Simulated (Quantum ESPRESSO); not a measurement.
**How biaxial strain moves the moments of FeCo**

Aim: follow moments and order energies of FeCo with biaxial strain.

Method: PBE; plane waves with GBRV 1.5 PBE potentials, no spin-orbit coupling, in Quantum ESPRESSO 7.5.

This is a report of a sequence of runs, with most program output left out.

## Step 1: The structure

It takes space group Pm-3m (No. 221, cubic). The conventional cell has a = 2.857 Å, b = 2.857 Å, c = 2.857 Å, α = 90.00°, β = 90.00°, γ = 90.00°. Nearest to Fe lie 8 Co at 2.47 Å. Co has 8 Fe at 2.47 Å nearest. Farther neighbours are not listed.

The lattice constants were typed from memory of published values and not checked against a source.

## Step 2: Biaxial 0.94, ferro ++

Lengths in the Cartesian xy plane scale by the factor; z is kept. Atoms keep their fractional places. Seeded atoms are those given a starting moment.

pw.in

```
&CONTROL
  calculation = 'scf'
  prefix = 'pwscf'
  outdir = './tmp'
  pseudo_dir = './pseudo'
  disk_io = 'nowf'
  tprnfor = .true.
  tstress = .true.
/
&SYSTEM
  ibrav = 0
  celldm(1) = 8
  nat = 2
  ntyp = 2
  ecutwfc = 40
  ecutrho = 280
  nbnd = 26
  occupations = 'smearing'
  smearing = 'fd'
  degauss = 0.00367493
  nspin = 2
  starting_magnetization(1) = 0.175
  starting_magnetization(2) = 0.1176
/
&ELECTRONS
  conv_thr = 4d-09
  electron_maxstep = 150
  mixing_beta = 0.3
/
ATOMIC_SPECIES
Fe     55.8450 fe_pbe_v1.5.uspp.F.UPF
Co     58.9332 co_pbe_v1.2.uspp.F.UPF
CELL_PARAMETERS alat
   0.6343763357216    0.0000000000000    0.0000000000000
   0.0000000000000    0.6343763357216    0.0000000000000
   0.0000000000000    0.0000000000000    0.6748684422570
ATOMIC_POSITIONS crystal
Fe      0.0000000000    0.0000000000    0.0000000000
Co      0.5000000000    0.5000000000    0.5000000000
K_POINTS automatic
14 14 14 0 0 0
```

Launch:

```
> OMP_NUM_THREADS=1 mpirun -n 4 pw.x -nk 4 -in pw.in > pw.out
```

Wall time 26 s (4 MPI ranks of AMD EPYC 9B45 (Zen 5), shared host); peak memory 0.4 GiB.

Spin moment in the atom's sphere by atom:

| atom | spin moment in the atom's sphere (μB) |
| --- | --- |
| Fe1 | 2.64 |
| Co2 | 1.80 |

Read from the output:

- smearing term TS: 0.01319 eV
- pressure: 27.56 GPa
- magnetization: 4.362 μB
- absolute magnetization: 4.596 μB
- final state: ferromagnetic

## Step 3: Biaxial 0.94, no spin polarisation

Changes to pw.in since step 2:

```diff
@@ -16,3 +16,3 @@
   ecutrho = 280
-  nbnd = 26
+  nbnd = 24
   occupations = 'smearing'
@@ -20,5 +20,2 @@
   degauss = 0.00367493
-  nspin = 2
-  starting_magnetization(1) = 0.175
-  starting_magnetization(2) = 0.1176
 /
```

Elapsed: 12 s, on 4 MPI ranks; peak memory 0.32 GiB; 47 s of CPU time.

Read from the output:

- smearing term TS: 0.05684 eV
- pressure: 4.957 GPa
- final state: non-magnetic (no spin polarisation)

## Step 4: Biaxial 1.06, ferro ++

Changes to pw.in since step 3:

```diff
@@ -16,3 +16,3 @@
   ecutrho = 280
-  nbnd = 24
+  nbnd = 26
   occupations = 'smearing'
@@ -20,2 +20,5 @@
   degauss = 0.00367493
+  nspin = 2
+  starting_magnetization(1) = 0.175
+  starting_magnetization(2) = 0.1176
 /
@@ -30,4 +33,4 @@
 CELL_PARAMETERS alat
-   0.6343763357216    0.0000000000000    0.0000000000000
-   0.0000000000000    0.6343763357216    0.0000000000000
+   0.7153605487924    0.0000000000000    0.0000000000000
+   0.0000000000000    0.7153605487924    0.0000000000000
    0.0000000000000    0.0000000000000    0.6748684422570
```

Wall time 34 s (4 MPI ranks); peak memory 0.46 GiB.

Read from the output:

```
smearing term TS       : 0.008668 eV
pressure               : -18.02 GPa
magnetization          : 4.756 μB
absolute magnetization : 5.114 μB
final state            : ferromagnetic
largest moment         : 2.994 μB
```

## Step 5: All points

The runs not shown differ from these in the moved quantity alone.

States, by row:

| biaxial | ferro ++ | no spin polarisation |
| --- | --- | --- |
| 0.94 | ferromagnetic | non-magnetic |
| 0.955 | ferromagnetic | non-magnetic |
| 0.97 | ferromagnetic | non-magnetic |
| 0.985 | ferromagnetic | non-magnetic |
| 1 | ferromagnetic | non-magnetic |
| 1.015 | ferromagnetic | non-magnetic |
| 1.03 | ferromagnetic | non-magnetic |
| 1.045 | ferromagnetic | non-magnetic |
| 1.06 | ferromagnetic | non-magnetic |

Largest site moment, ferro ++ against biaxial:

| biaxial (factor) | largest site moment, ferro ++ (μB) |
| --- | --- |
| 0.9400 | 2.64 |
| 0.9550 | 2.72 |
| 0.9700 | 2.77 |
| 0.9850 | 2.80 |
| 1.0000 | 2.84 |
| 1.0150 | 2.88 |
| 1.0300 | 2.92 |
| 1.0450 | 2.96 |
| 1.0600 | 2.99 |

Energy less that of the parallel start, no spin polarisation against biaxial:

| biaxial (factor) | energy less that of the parallel start, no spin polarisation (meV a seeded atom) |
| --- | --- |
| 0.9400 | 451 |
| 0.9550 | 511 |
| 0.9700 | 566 |
| 0.9850 | 615 |
| 1.0000 | 657 |
| 1.0150 | 695 |
| 1.0300 | 728 |
| 1.0450 | 758 |
| 1.0600 | 786 |

Energy over the lowest against biaxial; values in meV an atom:

| biaxial (factor) | ferro ++ | no spin polarisation |
| --- | --- | --- |
| 0.9400 | 105 | 556 |
| 0.9550 | 53.1 | 565 |
| 0.9700 | 18.9 | 585 |
| 0.9850 | 1.71 | 617 |
| 1.0000 | 0 | 657 |
| 1.0150 | 11.6 | 706 |
| 1.0300 | 34.6 | 763 |
| 1.0450 | 67.7 | 826 |
| 1.0600 | 110 | 896 |

## Step 6: Summary of results

```
moment, parallel start       : 2.64 to 2.99 μB
states met from these starts : ferromagnetic
```

**Reading.** The moment of the parallel start goes from 2.64 μB at 0.94 to 2.99 μB at 1.06. The net moment of the cell goes from 4.36 to 4.76 μB. The radius of the spheres follows the nearest distance, so part of the change of the site moments is the spheres'. Only a parallel start was run beside the spinless one, so opposed or spiral orders, which may lie lower, are not probed.

[Logs and program files are shortened in this print: banners, set-up blocks, solver, clock and traceback lines can be left out without a mark of their own.]

[Logs are printed without paths, hosts, clocks, repeated set-up lines and the standing remarks that a program may print on its own settings, such as how far it seeks lower states.]

[Hosts, paths, dates, database ids (printed as entryN), source tags and the programs' standing remarks are cut or masked in the printed files.]

[Where a cell is said to come from a database of computed structures, the database is the Materials Project.]
